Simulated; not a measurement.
**Changed inputs in constrained RPA: CuTe2 (1T sheet)**

Wanted: the sensitivity and cost of U and J for CuTe2 (1T sheet).

Program: an electronic-structure code. Level of theory: constrained RPA on PBE, plane waves, PAW. Results are calculated unless marked as measured.

## Step 1: Set-up

The cell holds 3 atoms: 1 Cu and 2 Te. Its edges and angles: a = 3.614 Å, b = 3.614 Å, c = 30.324 Å, α = 90.0°, β = 90.0°, γ = 120.0°. Vacuum lies along c.

Coordinates:

```cif
data_structure
_symmetry_space_group_name_H-M 'P 1'
_symmetry_Int_Tables_number 1
_cell_length_a 3.6138
_cell_length_b 3.6138
_cell_length_c 30.3237
_cell_angle_alpha 90.000
_cell_angle_beta 90.000
_cell_angle_gamma 120.000
_cell_volume 342.96
loop_
_atom_site_label
_atom_site_type_symbol
_atom_site_fract_x
_atom_site_fract_y
_atom_site_fract_z
_atom_site_occupancy
Cu1 Cu 0.00000 0.00000 0.31760 1
Te2 Te 0.33333 0.66667 0.37237 1
Te3 Te 0.66667 0.33333 0.26284 1
```

The structure was relaxed with PBE. The structure was generated from a model, not taken from a measurement. The runs that relaxed it are not among those shown. The program's search for lower electronic states was switched off, so nothing shows that the state found is the lowest. Spin-orbit coupling is left out unless a step names it. The default PAW set here is soft_2. Its files were made with PBE. The Coulomb interaction is cut off across the vacuum.

## Step 2: Base: Cu d + anion p, bands v10 to c1, 6×6×1 mesh, medium accuracy

Constrained RPA screens the interaction with every transition except those inside the target bands, which a later many-body model would treat itself.

File input.yaml:

```yaml
crystal:
  lattice:
    - [0.0, 2.55536546, 2.55536546]
    - [2.55536546, -2.55536546, 0.0]
    - [17.50741215, 17.50741215, -17.50741215]
  atoms:
    - { symbol: Cu, position: [0.0, 0.0, 0.3176038264] }
    - { symbol: Te, position: [0.3333333333, 0.6666666667, 0.3723709265] }
    - { symbol: Te, position: [0.6666666667, 0.3333333333, 0.2628367262] }
  periodic: [true, true, false]
kpoints:
  mp_grid: { grid: [6, 6, 1] }
hamiltonian:
  xc: pbe
scf:
  occupations: { method: gaussian, width: 0.08 }
  n_extra_bands: 19
  max_iter: 150
  lower_state_search: "off"
output:
  crpa:
    kmesh: [6, 6, 1]
    target_bands: [v10, c1]
    projections: [{ species: Cu, l: d, shell: 3 }, { species: Te, l: p, shell: 5 }]
  local_orbitals:
    kmesh: [12, 12, 1]
    orbitals: [{ species: Cu, l: d, shell: 3 }, { species: Te, l: p, shell: 5 }]
    window: { bands: [v10, c1] }
    seedname: lo
```

Started as:

```bash
$ dft run input.yaml --threads 8 --pin off --max-ram 14745MiB --backend cpu --events-out ev --progress --plain --runs-dir out
```

Numbers of over 12 decimals in the logs are rounded to 6 here.

What it wrote:

```text
scf.n_extra_bands = 19 over 26 filled bands (N_el = 51.0): the run solves 45 bands
Engine: dft, aarch64-unknown-linux-gnu
Pseudopotentials: kind: paw
Pseudopotential: Cu, paw, valence charge 19, recommended cutoff 420 eV (normal), Cu.paw
Pseudopotential: Te, paw, valence charge 16, recommended cutoff 420 eV (normal), Te.paw
Functional definition: PBE
  parameter kappa = 0.804
  parameter beta = 0.066725
  exchange = pbe_x(kappa = kappa, mu = beta*pi^2/3)
  correlation = pbe_c(beta = beta)
Crystal: 3 atoms, lattice volume = 342.965 Å³
Basis set: ecut = 420 eV, 6569 PW (Γ)
Bands: 45, of which v1, the nominal top of the filled ones, is band 26 counted from 1 (25 counted from 0)
Symmetry: 12 space group operations
Space group: P-3m1 (ITA 164), of the structure as read, at distance tolerance 7.0e-5 Å
k-points: 7 of 36
Non-local potential: Cu, projectors of the file, l = 0: 3, l = 1: 2, l = 2: 3, l = 3: 1
Non-local potential: Te, projectors of the file, l = 0: 2, l = 1: 2, l = 2: 2, l = 3: 2
PAW form: soft (Blöchl's): semilocal exchange-correlation on the pseudo side does not see the compensation charge
PAW one-centre angular grid: Cu, 590 points (default); XC on 64 Gauss nodes
PAW one-centre angular grid: Te, 590 points (default); XC on 64 Gauss nodes
Initial density: superposition of atomic densities (neutral atoms: chi_scale 0, normalization atom), corrected by the library's trained network
Initial wavefunctions: pseudopotential atomic-orbital guess
Functional: x = pbe(κ = 0.804, μ = 0.219515), c = pbe(β = 0.066725)
SCF iter   1: F=—  HF=-20584.567073 eV  |F-HF|=—  |Δ(HF+E_count)|=         —  Δρ=2.05e-3  dr2=1.74e-2  ethr=1.77e-3  ⟨swp⟩=12.4  Hψ=2172  notcnv=0  defer=56
preconditioner: auto → LDOS  [insulator: Δε(μ)=0.131 eV  Ē_g=12.161 eV  σ=0.080 eV  W_gap=0.68  n_scr=18 (ndim 8)  ℏωp=9.6 eV  f_vac=0.754  D(μ)=3.10/eV (n_scr^D=12)  ε∞_Penn≈1.6  β→1.0]
SCF iter   2: F=—  HF=-20584.559678 eV  |F-HF|=—  |Δ(HF+E_count)|=   7.39e-3  Δρ=7.48e-4  dr2=2.06e-3  ethr=3.41e-5  ⟨swp⟩=3.1  Hψ=656  notcnv=0  defer=96
SCF iter   3: F=—  HF=-20584.559682 eV  |F-HF|=—  |Δ(HF+E_count)|=   4.73e-6  Δρ=1.54e-4  dr2=1.20e-4  ethr=4.04e-6  ⟨swp⟩=3.0  Hψ=365  notcnv=0  defer=96
SCF iter   4: F=—  HF=-20584.559737 eV  |F-HF|=—  |Δ(HF+E_count)|=   5.40e-5  Δρ=1.48e-4  dr2=5.89e-5  ethr=2.35e-7  ⟨swp⟩=3.9  Hψ=493  notcnv=0  defer=96
SCF iter   5: F=—  HF=-20584.559726 eV  |F-HF|=—  |Δ(HF+E_count)|=   1.10e-5  Δρ=4.47e-5  dr2=6.35e-6  ethr=1.15e-7  ⟨swp⟩=3.1  Hψ=495  notcnv=0  defer=96
SCF iter   6: F=—  HF=-20584.559738 eV  |F-HF|=—  |Δ(HF+E_count)|=   1.20e-5  Δρ=2.78e-5  dr2=2.24e-6  ethr=1.25e-8  ⟨swp⟩=2.9  Hψ=473  notcnv=0  defer=96
[...]
Free energy (F): -20584.559740 eV
Harris-Foulkes:  -20584.559740 eV  (|F-HF|=5.95e-8)
Internal energy: -20584.549927 eV  (E = F + TS)
E sigma→0 (E₀):  -20584.554834 eV
Entropy (-TS):   -0.009812 eV (-3.271 meV/atom)
Fermi energy:    -4.950938 eV
--- Per-component energies (eV) ---
  E_band       = -1737.128651
  E_kinetic    = 659.023157
  E_local      = -131580.409616  (includes V_loc(G=0)·N_el)
  E_nonlocal   = -231.066096
  E_hartree    = 65474.213169
  E_xc         = -336.907844
  E_vxc        = -322.163838  (∫ρ·V_xc dr)
  E_paw        = -10987.120618  (= ΣΔE_a)
  E_vpaw       = -1210.962229  (= ΣTr[D̂ρ^β])
  E_aug_tail   = -0.000087  (compensation charges beyond the density's cutoff)
  E_ewald      = 56417.718007
  E_smearing   = -0.009812  (= −TS)
  E_closure    = 0.000000  (closes the sum)
  Σ components = -20584.559740   (vs F -20584.559740, Δ=0.00e0)
--- Band table (eV; the first three rows and the last of 7) ---
  k-point 0: bands = [... 22 lower, -6.5704, -3.5038, -3.5038, -2.9523, -2.9523, -1.0597, -0.4163, 0.4232, ... 15 higher]
  k-point 1: bands = [... 22 lower, -6.1824, -5.5514, -4.6972, -4.2488, -3.2354, -0.5689, -0.0645, 0.5225, ... 15 higher]
  k-point 2: bands = [... 22 lower, -7.4729, -6.8770, -5.3296, -5.0633, -3.7443, -1.4113, 0.2217, 0.6140, ... 15 higher]
  k-point 6: bands = [... 22 lower, -7.8216, -7.2763, -7.2763, -5.2264, -5.2264, -1.6003, 0.8294, 0.8294, ... 15 higher]
  the weakly bound empty levels are not read free of the cell's end (no_gap_told)
--- cRPA (band scheme, projected local orbitals): target bands 17..27 (1-based), 11 Wannier function(s), 6×6×1 mesh, 54 bands' worth read of 59 solved, ecut_chi 136.0 eV, v(q+G=0) probe_charge, pair densities all_electron ---
  bands read: the sum over 54 bands ends inside a degenerate multiplet in 2 slots, whose members it reads at an even weight; the widest, k=14: bands 54 to 55 (counted from 1) at 1/2 each
  χ-basis size per q: N_G = 1212..1266
  window electrons = 19.0000, filled by tetrahedron_uncorrected; constrained ε̄⁻¹(q = 0, 0) head = 0.707371; min gauge Gram eig = 0.5789
  Kanamori averages over each shell's own Wannier functions (sites counted from 0, functions from 1):
  Each shell's averages of U are screened by what lies outside the whole window alone: parameters of one model of all the shells.
    Site 0, 3D, 5 of 5 d orbitals (Wannier functions 1, 2, 3, 4, 5; wannier90's mr 1, 2, 3, 4, 5):
      screened: U = 8.5614 eV, U' = 7.0216 eV, J = 0.7693 eV
      screened, to within: U = 3.5e-2 eV, U' = 3.5e-2 eV, J = 1.7e-3 eV
      bare: V = 26.9964 eV, V' = 25.1311 eV, J = 0.9306 eV
    Site 1, 5P, 3 of 3 p orbitals (Wannier functions 6, 7, 8; wannier90's mr 1, 2, 3):
      screened: U = 4.3696 eV, U' = 3.6233 eV, J = 0.3150 eV
      screened, to within: U = 1.4e-2 eV, U' = 1.4e-2 eV, J = 1.5e-3 eV
      bare: V = 9.6202 eV, V' = 8.3887 eV, J = 0.5096 eV
    Site 2, 5P, 3 of 3 p orbitals (Wannier functions 9, 10, 11; wannier90's mr 1, 2, 3):
      screened: U = 4.3696 eV, U' = 3.6233 eV, J = 0.3150 eV
      screened, to within: U = 1.4e-2 eV, U' = 1.4e-2 eV, J = 1.5e-3 eV
      bare: V = 9.6202 eV, V' = 8.3887 eV, J = 0.5096 eV
  Hermiticity witness max|P − P†| over intra, direct and exchange elements: 2.04e-14 eV (screened), 3.55e-15 eV (bare)
  Reality witness max|Im| over intra, direct and exchange elements: 2.93e-12 eV (screened), 3.62e-12 eV (bare)
[key lines of the parts left out:]
SCF converged after 8 iterations
```

Wall time 12 min (8 threads of Arm Neoverse V1, shared host); peak memory 3.5 GiB.

Reading the cycles: dr2 is the Hartree energy of the density residual (eV), the measure of convergence; HF is the Harris–Foulkes estimate of the energy, which meets the free energy F at convergence.

Numbers from this step:

| Property | Result |
| --- | --- |
| U | 8.561 eV |
| U prime (inter-orbital) | 7.022 eV |
| J | 0.7693 eV |
| bare V | 27.00 eV |
| bare J | 0.9306 eV |
| stated bound on U | 0.03470 eV |
| U over bare V | 0.3171 |
| electrons in the window | 19.00 |
| head of the constrained inverse dielectric matrix | 0.7074 |
| least eigenvalue of the projection's overlap | 0.5789 |
| target functions | 11 |
| bands in the sums | 54 |
| r.m.s. miss of the model bands | 6.77e-4 eV |
| width of the target bands | 7.736 eV |
| weight of the projected orbitals in the window | 0.9480 |

On the Cu d shell, screening brings the on-site interaction from 27.0 eV down to U = 8.56 eV.

## Step 3: Changed: 3×3×1 mesh

input.yaml, the sections that differ from step 2:

```yaml
output:
  crpa:
    kmesh: [3, 3, 1]
    target_bands: [v10, c1]
    projections: [{ species: Cu, l: d, shell: 3 }, { species: Te, l: p, shell: 5 }]
# crystal, kpoints, hamiltonian, scf: as in step 2
```

What it wrote:

```text
[...]
Crystal: 3 atoms, lattice volume = 342.965 Å³
Basis set: ecut = 420 eV, 6569 PW (Γ)
Bands: 45, of which v1, the nominal top of the filled ones, is band 26 counted from 1 (25 counted from 0)
[... 1 set-up line as in the run before ...]
[...]
k-points: 7 of 36
[...]
SCF iter   1: F=—  HF=-20584.567073 eV  |F-HF|=—  |Δ(HF+E_count)|=         —  Δρ=2.05e-3  dr2=1.74e-2  ethr=1.77e-3  ⟨swp⟩=12.4  Hψ=2172  notcnv=0  defer=56
[...]
SCF iter   8: F=-20584.559740 eV  HF=-20584.559740 eV  |F-HF|=5.95e-8  |Δ(HF+E_count)|=   4.61e-7  Δρ=4.78e-6  dr2=5.39e-8  ethr=1.96e-10  ⟨swp⟩=20.9  Hψ=2371  notcnv=0
SCF 1 converged in 8 iterations: F = -20584.559740 eV  dr2 = 5.39e-8
[...]
NSCF: frozen V_eff on 3 k-points
[...]
cRPA screening: q 1/9
cRPA screening: q 2/9
cRPA screening: q 6/9 (q-point 5)
cRPA screening: q 8/9 (q-point 6)
SCF converged after 8 iterations
[...]
k-point 2: bands = [... 22 lower, -7.4729, -6.8770, -5.3296, -5.0633, -3.7443, -1.4113, 0.2217, 0.6140, ... 15 higher]
  k-point 6: bands = [... 22 lower, -7.8216, -7.2763, -7.2763, -5.2264, -5.2264, -1.6003, 0.8294, 0.8294, ... 15 higher]
  the weakly bound empty levels are not read free of the cell's end (no_gap_told)
[...]
χ-basis size per q: N_G = 1212..1251
[...]
screened: U = 8.1362 eV, U' = 6.5958 eV, J = 0.7689 eV
      screened, to within: U = 1.5e-2 eV, U' = 1.5e-2 eV, J = 1.5e-3 eV
      bare: V = 27.0143 eV, V' = 25.1488 eV, J = 0.9305 eV
    Site 1, 5P, 3 of 3 p orbitals (Wannier functions 6, 7, 8; wannier90's mr 1, 2, 3):
      screened: U = 4.1516 eV, U' = 3.3752 eV, J = 0.3245 eV
      screened, to within: U = 7.8e-3 eV, U' = 7.8e-3 eV, J = 7.3e-4 eV
      bare: V = 9.9067 eV, V' = 8.6390 eV, J = 0.5215 eV
    Site 2, 5P, 3 of 3 p orbitals (Wannier functions 9, 10, 11; wannier90's mr 1, 2, 3):
      screened: U = 4.1516 eV, U' = 3.3752 eV, J = 0.3245 eV
      screened, to within: U = 7.8e-3 eV, U' = 7.8e-3 eV, J = 7.3e-4 eV
      bare: V = 9.9067 eV, V' = 8.6390 eV, J = 0.5215 eV
[...]
[key lines of the parts left out:]
Free energy (F): -20584.559740 eV
Fermi energy:    -4.950938 eV
```

Wall time 2 min (8 threads); peak memory 3.3 GiB.

Numbers from this step:

```yaml
u: 8.136 eV
u_prime_inter_orbital: 6.596 eV
j: 0.7689 eV
bare_v: 27.01 eV
bare_j: 0.9305 eV
stated_bound_on_u: 0.01449 eV
u_over_bare_v: 0.3012
electrons_in_the_window: 19.00
head_of_the_constrained_inverse_dielectric_matrix: 0.5913
least_eigenvalue_of_the_projection_s_overlap: 0.6190
target_functions: 11
bands_in_the_sums: 54
width_of_the_target_bands: 7.736 eV
weight_of_the_projected_orbitals_in_the_window: 0.9480
```

On the Cu d shell, screening brings the on-site interaction from 27.0 eV down to U = 8.14 eV.

## Step 4: Changed: sums over states

input.yaml: that of step 3 with these lines changed.

```diff
@@ -21,4 +21,7 @@
   crpa:
-    kmesh: [3, 3, 1]
+    kmesh: [6, 6, 1]
     target_bands: [v10, c1]
     projections: [{ species: Cu, l: d, shell: 3 }, { species: Te, l: p, shell: 5 }]
+    accuracy: sum_over_states
+    n_empty_bands: 26
+    ecut_chi: 136
```

What it wrote:

```text
[...]
Crystal: 3 atoms, lattice volume = 342.965 Å³
Basis set: ecut = 420 eV, 6569 PW (Γ)
Bands: 45, of which v1, the nominal top of the filled ones, is band 26 counted from 1 (25 counted from 0)
[... 1 set-up line as in the run before ...]
[...]
k-points: 7 of 36
[...]
screened: U = 10.4515 eV, U' = 8.8261 eV, J = 0.8097 eV
      bare: V = 26.9964 eV, V' = 25.1311 eV, J = 0.9306 eV
    Site 1, 5P, 3 of 3 p orbitals (Wannier functions 6, 7, 8; wannier90's mr 1, 2, 3):
      screened: U = 4.6870 eV, U' = 3.7564 eV, J = 0.3891 eV
      bare: V = 9.6202 eV, V' = 8.3887 eV, J = 0.5096 eV
    Site 2, 5P, 3 of 3 p orbitals (Wannier functions 9, 10, 11; wannier90's mr 1, 2, 3):
      screened: U = 4.6870 eV, U' = 3.7564 eV, J = 0.3891 eV
      bare: V = 9.6202 eV, V' = 8.3887 eV, J = 0.5096 eV
[...]
[key lines of the parts left out:]
SCF converged after 8 iterations
Free energy (F): -20584.559740 eV
Fermi energy:    -4.950938 eV
```

It took 48 s on 8 threads; peak memory 1.1 GiB.

This variant gives U = 10.45 eV against 8.56 eV. It is a finite sum over empty states with no bound on its error and stays out of the table below.

## Step 5: Changed: accuracy low

input.yaml: that of step 4 with these lines changed.

```diff
@@ -24,4 +24,2 @@
     projections: [{ species: Cu, l: d, shell: 3 }, { species: Te, l: p, shell: 5 }]
-    accuracy: sum_over_states
-    n_empty_bands: 26
-    ecut_chi: 136
+    accuracy: low
```

What it wrote:

```text
[...]
Crystal: 3 atoms, lattice volume = 342.965 Å³
Basis set: ecut = 420 eV, 6569 PW (Γ)
Bands: 45, of which v1, the nominal top of the filled ones, is band 26 counted from 1 (25 counted from 0)
[... 1 set-up line as in the run before ...]
[...]
k-points: 7 of 36
[...]
screened: U = 4.3708 eV, U' = 3.6245 eV, J = 0.3150 eV
      screened, to within: U = 1.1e-1 eV, U' = 1.1e-1 eV, J = 6.5e-3 eV
      bare: V = 9.6202 eV, V' = 8.3887 eV, J = 0.5096 eV
    Site 2, 5P, 3 of 3 p orbitals (Wannier functions 9, 10, 11; wannier90's mr 1, 2, 3):
      screened: U = 4.3708 eV, U' = 3.6245 eV, J = 0.3150 eV
      screened, to within: U = 1.1e-1 eV, U' = 1.1e-1 eV, J = 6.5e-3 eV
      bare: V = 9.6202 eV, V' = 8.3887 eV, J = 0.5096 eV
[...]
[key lines of the parts left out:]
SCF converged after 8 iterations
Free energy (F): -20584.559740 eV
Fermi energy:    -4.950938 eV
```

Wall time 10 min (8 threads); peak memory 3.4 GiB; 78 min of CPU time.

This step gave:

* U: 8.561 eV
* U prime (inter-orbital): 7.021 eV
* J: 0.7692 eV
* bare V: 27.00 eV
* bare J: 0.9306 eV
* stated bound on U: 0.1664 eV
* U over bare V: 0.3171
* electrons in the window: 19.00
* head of the constrained inverse dielectric matrix: 0.7073
* least eigenvalue of the projection's overlap: 0.5789
* target functions: 11
* bands in the sums: 54
* width of the target bands: 7.736 eV
* weight of the projected orbitals in the window: 0.9480

On the Cu d shell, screening brings the on-site interaction from 27.0 eV down to U = 8.56 eV.

## Step 6: Changed: a wide Fermi-Dirac smearing

input.yaml: that of step 5 with these lines changed.

```diff
@@ -15,3 +15,3 @@
 scf:
-  occupations: { method: gaussian, width: 0.08 }
+  occupations: { method: fermi_dirac, width: 1.0 }
   n_extra_bands: 19
@@ -24,2 +24 @@
     projections: [{ species: Cu, l: d, shell: 3 }, { species: Te, l: p, shell: 5 }]
-    accuracy: low
```

What it wrote:

```text
scf.n_extra_bands = 19 over 26 filled bands (N_el = 51.0): the run solves 45 bands
[... 9 set-up lines as in the run before ...]
Crystal: 3 atoms, lattice volume = 342.965 Å³
[...]
Error: refused after 8 iterations: slab_electrons_in_vacuum = 1.72e-4 (threshold 1.00e-6); electrons that its smearing lays highest leave the slab for the vacuum on both its sides, from a quarter of the vector that does not repeat out to the cut: the least energy of a wave there at their k-point stands 5.4 eV under their level, and 1.72e-4 e/Å² of theirs stand a quarter out or further, so that the energy and levels can hang on that vector's length. Under a cutoff below the recommended one the basis itself can leave a density there or draw electrons out: first raise basis.ecutwfc. Narrow scf.occupations.width, or fill by another scf.occupations.method. [rest of the remark cut]
```

The job ended after 2.3 s (8 threads; peak memory 0.77 GiB).

Residual by cycle:

cycle, log10 residual and a bar from the least value:
```
        1       -0.3 ##############################
        2       -2.2 ######################
        3       -1.9 #######################
        4       -2.5 #####################
        5       -3.7 ################
        6       -5.2 #########
        7       -7.0 ##
        8       -7.3
```

The run ended with an error.

After 8 cycles the residual stands at 4.6e-8.

The program's message: “Error: refused after 8 iterations: slab_electrons_in_vacuum = 1.72e-4 (threshold 1.00e-6); electrons that its smearing lays highest leave the slab for the vacuum on both its sides, from a quarter of t …”

The fault put into this input: a wide Fermi-Dirac smearing.

## Step 7: Side by side

Times are wall times on 8 threads of Arm Neoverse V1, shared host, good to a factor of about two.

| run | bare V (eV) | U (eV) | J (eV) | bound on U (eV) | width (eV) | time |
| --- | --- | --- | --- | --- | --- | --- |
| target window | 27.00 | 8.561 | 0.769 | 0.0347 | 7.74 | 12 min |
| 3×3×1 mesh | 27.01 | 8.136 | 0.769 | 0.0145 | 7.74 | 2 min |
| accuracy low | 27.00 | 8.561 | 0.769 | 0.1664 | 7.74 | 10 min |

## Step 8: Summary of results

```
target window : U 8.56 eV, J 0.77 eV
3×3×1 mesh    : U 8.14 eV, J 0.77 eV
accuracy low  : U 8.56 eV, J 0.77 eV
```

3×3×1 mesh moves U by −0.43 eV at 0.16 times the time. Accuracy low moves U by −0.001 eV (within the solver's bounds, for the mean over orbitals). The printed bound covers the solver alone, not the mesh, and no denser mesh than the base was run. The parent state is non-magnetic and the interaction static (zero frequency); U depends on the window and the orbitals, so it belongs to this model alone. A window that holds the anion p bands defines a model with explicit ligands; its U belongs to that model and is not the U of DFT+U.

[Paths, hosts, dates, memory and timing lines, banners, echoed tables and standing remarks are left out of the program output.]

[Logs are printed without paths, hosts, clocks, repeated set-up lines and the standing remarks that a program may print on its own settings, such as how far it seeks lower states.]

[Runs of the session that timed out or met a known fault of the program may be left out.]

[Hosts, paths, dates, database ids (printed as entryN), source tags and the programs' standing remarks are cut or masked in the printed files.]
